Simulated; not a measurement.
# Decaying states in the gap of Na2La2SeSO2, part 2 of 3

A new crystal, Na2La2SeSO2: structure, gap and complex bands. It is built by putting Na for Cu in the La2Cu2SeSO2 structure of space group P4mm, with the volume rescaled by atomic radii. The parent structure comes from the Materials Project.

LDA DFT, plane waves, PAW files (the session's first sound run).

So far. Step 2 (Relaxing the new crystal): The largest force component on a free atom ends at 0.014 eV/Å.

The structure was built from a prototype and need not be the compound's stable phase.

## (3) Band edges

The energy window and the wavevectors of the next steps follow from the band edges, so these are searched first, off the mesh as well.

input.yaml reads:

```yaml
crystal:
  lattice:
    - [4.0655649565, 0.0, 0.0]
    - [0.0, 4.0655649565, 0.0]
    - [0.0, 0.0, 9.3450620066]
  atoms:
    - { symbol: La, position: [0.5, 0.5, 0.8768467685] }
    - { symbol: La, position: [0.0, 0.0, 0.1296590485] }
    - { symbol: Na, position: [0.0, 0.5, 0.4929149452] }
    - { symbol: Na, position: [0.5, 0.0, 0.4929149452] }
    - { symbol: Se, position: [0.0, 0.0, 0.6964247707] }
    - { symbol: S, position: [0.5, 0.5, 0.3039425265] }
    - { symbol: O, position: [0.0, 0.5, 0.0036474977] }
    - { symbol: O, position: [0.5, 0.0, 0.0036474977] }
kpoints:
  mp_grid: { grid: [6, 6, 4] }
  band_path: { path: [VBM, CBM], npoints: 30 }
scf:
  occupations: { method: fixed }
hamiltonian:
  xc: lda
output:
  eigenvalues: true
  write_potential: true
  write_density: true
  volumetric_format: npy
```

Launch:

```console
$ dft run input.yaml --threads 2 --pin off --max-ram 4096MiB --backend cpu --events-out ev --progress --plain --runs-dir out
```

Numbers of over 12 decimals in the logs are rounded to 6 here.

The log of the run:

```text
[...]
Crystal: 8 atoms, lattice volume = 154.463 Å³
Basis set: ecut = 420 eV, 3031 PW (Γ)
Bands: 45, of which v1, the nominal top of the filled ones, is band 37 counted from 1 (36 counted from 0)
Symmetry: 8 space group operations
[...]
k-points: 30 of 144 (time reversal used)
[...]
SCF iter   1: F=—  HF=-22462.653063 eV  |F-HF|=—  |Δ(HF+E_count)|=         —  Δρ=1.01e-2  dr2=1.58e-1  ethr=1.77e-3  ⟨swp⟩=5.9  Hψ=4336  notcnv=0  defer=147
[...]
SCF iter   8: F=-22462.608217 eV  HF=-22462.608217 eV  |F-HF|=5.03e-9  |Δ(HF+E_count)|=   1.45e-8  Δρ=2.80e-6  dr2=1.96e-8  ethr=1.35e-10  ⟨swp⟩=13.7  Hψ=5805  notcnv=0
SCF 1 converged in 8 iterations: F = -22462.608217 eV  dr2 = 1.96e-8
[...]
NSCF: frozen V_eff on 40 k-points
[...]
SCF converged after 8 iterations
Free energy (F): -22462.608217 eV
[...]
Internal energy: -22462.608217 eV  (E = F + TS)
E sigma→0 (E₀):  -22462.608217 eV
Fermi energy:    7.748506 eV
[...]
--- Band table (eV; the first three rows and the last of 30) ---
  k-point 0: bands = [... 33 lower, 7.2483, 7.4183, 7.7485, 7.7485, 10.5619, 10.8037, 10.9727, 11.4770, ... 4 higher]
  k-point 1: bands = [... 33 lower, 7.2782, 7.2782, 7.7192, 7.7192, 10.6731, 10.9785, 10.9985, 11.4565, ... 4 higher]
  k-point 2: bands = [... 33 lower, 7.3124, 7.3124, 7.6854, 7.6854, 10.7687, 11.0273, 11.1643, 11.4331, ... 4 higher]
  k-point 29: bands = [... 33 lower, 6.2953, 6.2953, 6.8095, 6.9192, 10.9160, 11.0074, 11.7832, 11.7832, ... 4 higher]
```

The job ended after 11 s (2 threads of AMD EPYC 9R45, shared host; peak memory 0.56 GiB; 21 s of CPU time).

Numbers from this step:

```yaml
fermi_energy: 7.749 eV
gap_on_the_k_mesh: 2.813 eV
gap_on_path: 2.813 eV, by band count; negative where bands overlap
direct_gap_on_path: 2.813 eV
edge_places_on_path: 0, 0 1/A along the path
```

Levels at VBM (eV): -3.71, -3.22, -2.91, -2.91, -2.32, -1.89, -1.89, -0.50, -0.50, -0.33, 0.00, 0.00, 2.81, 3.06, 3.22, 3.73, 3.92, 4.20, 4.26, 4.26.

The searched edges give 2.81 eV, as on the mesh.

## (4) Complex bands, plane (001), k-mesh 6×6×4

This step: LDA DFT, plane waves, PAW files; complex bands by layer matching along the plane's normal.

The same crystal is laid in a cell whose first two vectors span the (001) plane (indices of the standard conventional cell, whose axes can be ordered otherwise than in the bulk input). At fixed energy and wavevector in the plane the solver finds all kz, real and complex. A few wavevectors are listed, (0, 0) and (0.5, 0) in units of the plane's reciprocal vectors; the slowest state needn't be among them.

Edit input.yaml of step 3 so:

```diff
@@ -2,5 +2,5 @@
   lattice:
-    - [4.0655649565, 0.0, 0.0]
-    - [0.0, 4.0655649565, 0.0]
-    - [0.0, 0.0, 9.3450620066]
+    - [4.065564957, 0.0, 0.0]
+    - [0.0, 4.065564957, 0.0]
+    - [0.0, 0.0, 9.345062007]
   atoms:
@@ -16,3 +16,2 @@
   mp_grid: { grid: [6, 6, 4] }
-  band_path: { path: [VBM, CBM], npoints: 30 }
 scf:
@@ -23,4 +22,6 @@
   eigenvalues: true
-  write_potential: true
-  write_density: true
-  volumetric_format: npy
+  transmission:
+    leads: [[0, 0]]
+    kpoints: [[0.0, 0.0], [0.5, 0.0]]
+    e_range: [-1.0, 3.81]
+    de: 0.1
```

The log of the run:

```text
[...]
Crystal: 8 atoms, lattice volume = 154.463 Å³
Basis set: ecut = 420 eV, 3031 PW (Γ)
Bands: 45, of which v1, the nominal top of the filled ones, is band 37 counted from 1 (36 counted from 0)
Symmetry: 8 space group operations
[...]
k-points: 30 of 144 (time reversal used)
[...]
SCF iter   1: F=—  HF=-22462.653063 eV  |F-HF|=—  |Δ(HF+E_count)|=         —  Δρ=1.01e-2  dr2=1.58e-1  ethr=1.77e-3  ⟨swp⟩=5.9  Hψ=4336  notcnv=0  defer=147
[...]
SCF iter   8: F=-22462.608217 eV  HF=-22462.608217 eV  |F-HF|=5.00e-9  |Δ(HF+E_count)|=   1.47e-8  Δρ=2.80e-6  dr2=1.96e-8  ethr=1.35e-10  ⟨swp⟩=13.7  Hψ=5837  notcnv=0
SCF 1 converged in 8 iterations: F = -22462.608217 eV  dr2 = 1.96e-8
[...]
transmission: 12 of 24 steps passed
transmission: 24 of 24 steps passed
SCF converged after 8 iterations
Free energy (F): -22462.608217 eV
[...]
Internal energy: -22462.608217 eV  (E = F + TS)
E sigma→0 (E₀):  -22462.608217 eV
Fermi energy:    7.748506 eV
[...]
--- Band table (eV; the first three rows and the last of 30) ---
  k-point 0: bands = [... 33 lower, 7.2483, 7.4183, 7.7485, 7.7485, 10.5619, 10.8037, 10.9727, 11.4770, ... 4 higher]
  k-point 1: bands = [... 33 lower, 7.2782, 7.2782, 7.7192, 7.7192, 10.6731, 10.9785, 10.9985, 11.4565, ... 4 higher]
  k-point 2: bands = [... 33 lower, 7.3124, 7.3124, 7.6854, 7.6854, 10.7687, 11.0273, 11.1643, 11.4331, ... 4 higher]
  k-point 29: bands = [... 33 lower, 6.2953, 6.2953, 6.8095, 6.9192, 10.9160, 11.0074, 11.7832, 11.7832, ... 4 higher]
--- Transmission ---
  basis      : 145 plane waves across, 12 finite elements along
  points     : 2, as listed
  energies   : 49 from -1.000000 to 3.800000 eV about the Fermi level, 0.100000 eV apart; the leads are filled to 1.406688 eV, and channels, transmission and decay are at 1.400000 eV
  crystal 0  : Na2Se1La2O2S1, at the sites [0, 0], period 9.3451 Å: whole cells are its period
    offset         : up to 0.0000 Å between an atom of the period and one for which it stands
    channels       : 0.000000e0 a spin
    conductance    : none, the energies end too early or step too widely for 300 K: set another output.transmission.e_range or a lower de, or, where they end at an eighth of basis.ecutwfc, a higher one
    slowest decay  : 0.2539 /Å at (0.0000, 0.0000)
```

Run time: 6.9 s. Hardware: 2 threads; peak memory 0.7 GiB; 14 s of CPU time.

This step gave:

```
level to which the leads are filled                       : 1.407 eV from the Fermi level
decay constant at the filling level, zone centre          : 0.2539 Å⁻¹
decay constant at the filling level, slowest listed point : 0.2539 Å⁻¹
```

K parallel (0, 0); values up to 1.5 1/Å, a degenerate pair printed once or twice; energies at which all values exceed this have no row. Im kz of the slowest decaying states against energy, zero at the highest filled level on the SCF mesh:

```
energy (eV)  decay 1 (Å⁻¹)  decay 2 (Å⁻¹)  decay 3 (Å⁻¹)  decay 4 (Å⁻¹)
    -1.0000          0.436          0.869           1.00           1.37
    -0.8000          0.373          0.861          0.988           1.35
    -0.5000          0.847          0.902           1.03           1.34
    -0.3000         0.0502          0.201          0.837          0.859
     0.0000         0.0114          0.155          0.804          0.819
     0.2000          0.189          0.329          0.770          0.806
     0.5000          0.222          0.452          0.722          0.784
     0.7000          0.236          0.500          0.690          0.767
     1.0000          0.249          0.550          0.642          0.740
     1.2000          0.253          0.573          0.609          0.720
     1.5000          0.253          0.558          0.599          0.687
     1.7000          0.248          0.522          0.611          0.662
     2.0000          0.233          0.463          0.619          0.623
     2.2000          0.217          0.418          0.586          0.627
     2.5000          0.177          0.336          0.525          0.628
     2.7000          0.123          0.261          0.473          0.625
     3.0000         0.0906          0.353          0.615          0.945
     3.2000          0.142          0.172          0.604          0.927
     3.5000          0.104          0.211          0.236          0.578
     3.7000          0.195          0.551          0.863          0.957
```

K parallel (0.5, 0); values up to 1.5 1/Å, a degenerate pair printed once or twice; energies at which all values exceed this have no row. The Im kz of the slowest decaying states by energy, zero at the highest filled level on the SCF mesh:

```
energy (eV)  decay 1 (Å⁻¹)  decay 2 (Å⁻¹)  decay 3 (Å⁻¹)  decay 4 (Å⁻¹)
    -1.0000         0.0665          0.683          0.734          0.864
    -0.8000          0.164          0.212          0.616          0.702
    -0.5000          0.301          0.316          0.454          0.628
    -0.3000          0.345          0.354          0.530          0.608
     0.0000          0.389          0.392          0.524          0.680
     0.2000          0.411          0.411          0.604          0.704
     0.5000          0.433          0.438          0.656          0.725
     0.7000          0.445          0.453          0.674          0.732
     1.0000          0.459          0.474          0.688          0.738
     1.2000          0.467          0.488          0.693          0.738
     1.5000          0.478          0.514          0.694          0.706
     1.7000          0.486          0.543          0.659          0.692
     2.0000          0.502          0.583          0.673          0.684
     2.2000          0.524          0.569          0.624          0.677
     2.5000          0.543          0.548          0.662          0.694
     2.7000          0.521          0.527          0.649          0.681
     3.0000          0.454          0.486          0.499          0.626
     3.2000          0.295          0.446          0.564          0.607
     3.5000          0.145          0.498          0.570          0.595
     3.7000          0.238          0.277          0.534          0.571
```

At the listed wavevectors the last open channel is at -0.40 eV and the next at +2.90 eV on the grid, wider than the gap, since narrow bands can fall between grid energies. At +1.40 eV, the grid energy nearest the filling level (the middle of the gap on the SCF mesh), the slowest state at the listed wavevectors decays with κ = 0.254 Å⁻¹, its amplitude falling by e over 3.9 Å. Through 1 nm of this crystal that state's transmission falls by exp(−2 × 0.254 Å⁻¹ × 10 Å) = 0.0062.

## (5) Complex bands, plane (100), k-mesh 6×4×6

The same for the (100) plane, at (0, 0) and (0.5, 0), to see how the decay depends on direction.

input.yaml reads:

```yaml
crystal:
  lattice:
    - [4.065564957, 0.0, 0.0]
    - [0.0, 9.345062007, 0.0]
    - [0.0, 0.0, 4.065564957]
  atoms:
    - { symbol: La, position: [0.5, 0.8768467685, 0.5] }
    - { symbol: La, position: [0.0, 0.1296590485, 0.0] }
    - { symbol: Na, position: [0.5, 0.4929149452, 0.0] }
    - { symbol: Na, position: [0.0, 0.4929149452, 0.5] }
    - { symbol: Se, position: [0.0, 0.6964247707, 0.0] }
    - { symbol: S, position: [0.5, 0.3039425265, 0.5] }
    - { symbol: O, position: [0.5, 0.0036474977, 0.0] }
    - { symbol: O, position: [0.0, 0.0036474977, 0.5] }
kpoints:
  mp_grid: { grid: [6, 4, 6] }
scf:
  occupations: { method: fixed }
hamiltonian:
  xc: lda
output:
  eigenvalues: true
  transmission:
    leads: [[0, 0]]
    kpoints: [[0.0, 0.0], [0.5, 0.0]]
    e_range: [-1.0, 3.81]
    de: 0.08
```

The log of the run:

```text
[...]
Crystal: 8 atoms, lattice volume = 154.463 Å³
Basis set: ecut = 420 eV, 3031 PW (Γ)
Bands: 45, of which v1, the nominal top of the filled ones, is band 37 counted from 1 (36 counted from 0)
Symmetry: 8 space group operations
[...]
k-points: 30 of 144 (time reversal used)
[...]
SCF iter   1: F=—  HF=-22462.653032 eV  |F-HF|=—  |Δ(HF+E_count)|=         —  Δρ=1.01e-2  dr2=1.58e-1  ethr=1.77e-3  ⟨swp⟩=5.9  Hψ=4315  notcnv=0  defer=146
[...]
SCF iter   8: F=-22462.608217 eV  HF=-22462.608217 eV  |F-HF|=4.96e-9  |Δ(HF+E_count)|=   1.79e-8  Δρ=2.85e-6  dr2=2.02e-8  ethr=1.35e-10  ⟨swp⟩=13.8  Hψ=6025  notcnv=0
SCF 1 converged in 8 iterations: F = -22462.608217 eV  dr2 = 2.02e-8
[...]
transmission: 6 of 12 steps passed
transmission: 12 of 12 steps passed
SCF converged after 8 iterations
Free energy (F): -22462.608217 eV
[...]
Internal energy: -22462.608217 eV  (E = F + TS)
E sigma→0 (E₀):  -22462.608217 eV
Fermi energy:    7.748506 eV
[...]
--- Band table (eV; the first three rows and the last of 30) ---
  k-point 0: bands = [... 33 lower, 7.2483, 7.4183, 7.7485, 7.7485, 10.5619, 10.8037, 10.9727, 11.4770, ... 4 higher]
  k-point 1: bands = [... 33 lower, 6.9850, 7.2132, 7.3163, 7.7276, 10.9261, 11.1807, 11.4212, 11.7640, ... 4 higher]
  k-point 2: bands = [... 33 lower, 6.8265, 6.9872, 7.1776, 7.6558, 11.1508, 11.2777, 11.6698, 11.7202, ... 4 higher]
  k-point 29: bands = [... 33 lower, 6.2953, 6.2953, 6.8095, 6.9192, 10.9160, 11.0074, 11.7832, 11.7832, ... 4 higher]
--- Transmission ---
  basis      : 331 plane waves across, 6 finite elements along
  points     : 2, as listed
[...]
crystal 0  : La2Na2Se1O2S1, at the sites [0, 0], period 4.0656 Å: whole cells are its period
[...]
channels       : 0.000000e0 a spin
[...]
slowest decay  : 0.2120 /Å at (0.0000, 0.0000)
```

It took 34 s on 2 threads; peak memory 1.5 GiB.

This step gave:

- decay constant at the filling level, zone centre: 0.212 Å⁻¹
- decay constant at the filling level, slowest listed point: 0.212 Å⁻¹

K parallel (0, 0); values up to 1.5 1/Å, a degenerate pair printed once or twice; energies at which all values exceed this have no row. Table of Im kz of the slowest decaying states by energy, zero at the highest filled level on the SCF mesh:

```
energy (eV)  decay 1 (Å⁻¹)  decay 2 (Å⁻¹)  decay 3 (Å⁻¹)  decay 4 (Å⁻¹)
      -1.00         0.0272          0.451          0.498          0.554
      -0.76          0.144          0.394          0.488          0.566
      -0.52          0.210          0.228          0.525          0.574
      -0.28          0.137          0.175          0.244          0.278
      -0.04          0.181          0.313          0.513          0.523
       0.20          0.107          0.211          0.340          0.525
       0.44          0.151          0.232          0.359          0.544
       0.68          0.178          0.245          0.373          0.553
       0.92          0.196          0.252          0.383          0.558
       1.16          0.206          0.255          0.389          0.544
       1.40          0.212          0.253          0.392          0.523
       1.64          0.213          0.246          0.391          0.499
       1.88          0.208          0.234          0.386          0.471
       2.12          0.198          0.216          0.378          0.438
       2.36          0.179          0.191          0.365          0.398
       2.60          0.136          0.163          0.347          0.347
       2.84          0.121          0.276          0.320          0.462
       3.08          0.163          0.277          0.430          0.461
       3.32          0.176          0.381          0.386          0.425
       3.56         0.0774          0.205          0.244          0.321
       3.80          0.154          0.242          0.263          0.328
```

K parallel (0.5, 0); values up to 1.5 1/Å, a degenerate pair printed once or twice; energies at which all values exceed this have no row. Im kz of the slowest decaying states against energy, zero at the highest filled level on the SCF mesh:

```
energy (eV)  decay 1 (Å⁻¹)  decay 2 (Å⁻¹)  decay 3 (Å⁻¹)  decay 4 (Å⁻¹)
      -1.00         0.0785          0.161          0.423          0.457
      -0.76          0.109          0.164          0.512          0.520
      -0.52         0.0798          0.260          0.269          0.570
      -0.28          0.201          0.320          0.322          0.617
      -0.04          0.113          0.260          0.356          0.357
       0.20          0.189          0.298          0.380          0.383
       0.44          0.233          0.325          0.398          0.401
       0.68          0.263          0.343          0.409          0.414
       0.92          0.284          0.356          0.415          0.420
       1.16          0.299          0.365          0.417          0.422
       1.40          0.310          0.369          0.414          0.418
       1.64          0.316          0.370          0.405          0.409
       1.88          0.319          0.367          0.392          0.394
       2.12          0.318          0.362          0.371          0.372
       2.36          0.314          0.338          0.344          0.353
       2.60          0.288          0.303          0.307          0.341
       2.84          0.197          0.238          0.295          0.324
       3.08          0.148          0.278          0.301          0.607
       3.32          0.207          0.242          0.253          0.268
       3.56          0.190          0.215          0.225          0.233
       3.80         0.0797          0.126          0.227          0.248
```

At the listed wavevectors the last open channel is at -0.04 eV and the next at +2.84 eV on the grid. At +1.40 eV, the grid energy nearest the filling level (the middle of the gap on the SCF mesh), the slowest state at the listed wavevectors decays with κ = 0.212 Å⁻¹, its amplitude falling by e over 4.7 Å; the first such run, plane (001), gave 0.254 Å⁻¹.

## (6) Band edges at another level

This step: PBEsol DFT, plane waves, PAW files.

The edges again with PBEsol, at the same atoms.

input.yaml reads:

```yaml
crystal:
  lattice:
    - [4.0655649565, 0.0, 0.0]
    - [0.0, 4.0655649565, 0.0]
    - [0.0, 0.0, 9.3450620066]
  atoms:
    - { symbol: La, position: [0.5, 0.5, 0.8768467685] }
    - { symbol: La, position: [0.0, 0.0, 0.1296590485] }
    - { symbol: Na, position: [0.0, 0.5, 0.4929149452] }
    - { symbol: Na, position: [0.5, 0.0, 0.4929149452] }
    - { symbol: Se, position: [0.0, 0.0, 0.6964247707] }
    - { symbol: S, position: [0.5, 0.5, 0.3039425265] }
    - { symbol: O, position: [0.0, 0.5, 0.0036474977] }
    - { symbol: O, position: [0.5, 0.0, 0.0036474977] }
kpoints:
  mp_grid: { grid: [6, 6, 4] }
  band_path: { path: [VBM, CBM], npoints: 30 }
scf:
  occupations: { method: fixed }
hamiltonian:
  xc: pbesol
output:
  eigenvalues: true
```

The log of the run:

```text
[...]
Crystal: 8 atoms, lattice volume = 154.463 Å³
Basis set: ecut = 420 eV, 3031 PW (Γ)
Bands: 45, of which v1, the nominal top of the filled ones, is band 37 counted from 1 (36 counted from 0)
Symmetry: 8 space group operations
[...]
k-points: 30 of 144 (time reversal used)
[...]
SCF iter   1: F=—  HF=-22718.487050 eV  |F-HF|=—  |Δ(HF+E_count)|=         —  Δρ=8.79e-3  dr2=1.36e-1  ethr=1.77e-3  ⟨swp⟩=5.9  Hψ=4838  notcnv=0  defer=151
[...]
SCF iter   8: F=-22718.454161 eV  HF=-22718.454161 eV  |F-HF|=2.68e-9  |Δ(HF+E_count)|=   7.33e-8  Δρ=2.98e-6  dr2=2.21e-8  ethr=1.35e-10  ⟨swp⟩=13.6  Hψ=6300  notcnv=0
SCF 1 converged in 8 iterations: F = -22718.454161 eV  dr2 = 2.21e-8
[...]
SCF converged after 8 iterations
Free energy (F): -22718.454161 eV
[...]
Internal energy: -22718.454161 eV  (E = F + TS)
E sigma→0 (E₀):  -22718.454161 eV
Fermi energy:    7.917176 eV
[...]
--- Band table (eV; the first three rows and the last of 30) ---
  k-point 0: bands = [... 33 lower, 7.4148, 7.5890, 7.9172, 7.9172, 10.7835, 11.0310, 11.2040, 11.7341, ... 4 higher]
  k-point 1: bands = [... 33 lower, 7.4450, 7.4450, 7.8880, 7.8880, 10.8850, 11.2070, 11.2303, 11.7127, ... 4 higher]
  k-point 2: bands = [... 33 lower, 7.4795, 7.4795, 7.8544, 7.8544, 10.9769, 11.2595, 11.3867, 11.6884, ... 4 higher]
  k-point 29: bands = [... 33 lower, 6.5142, 6.5142, 6.9861, 7.0950, 11.1283, 11.2010, 12.0612, 12.0612, ... 4 higher]
```

The job ended after 12 s (2 threads; peak memory 0.56 GiB).

Numbers from this step:

```yaml
free_energy: -22718.4542 eV
fermi_energy: 7.917 eV
gap_on_the_k_mesh: 2.866 eV
gap_on_path: 2.866 eV, by band count; negative where bands overlap
direct_gap_on_path: 2.866 eV
```

Levels at VBM (eV): -3.65, -3.17, -2.87, -2.87, -2.30, -1.85, -1.85, -0.50, -0.50, -0.33, 0.00, 0.00, 2.87, 3.11, 3.29, 3.82, 4.03, 4.30, 4.37, 4.37.

The searched edges give 2.87 eV, as on the mesh.

[end of part 2 of 3]

[Logs are printed without paths, hosts, clocks, repeated set-up lines and the standing remarks that a program may print on its own settings, such as how far it seeks lower states.]

[Hosts, paths, dates, database ids (printed as entryN), source tags and the programs' standing remarks are cut or masked in the printed files.]

[New means built here by substitution; the compound itself may be known and measured.]
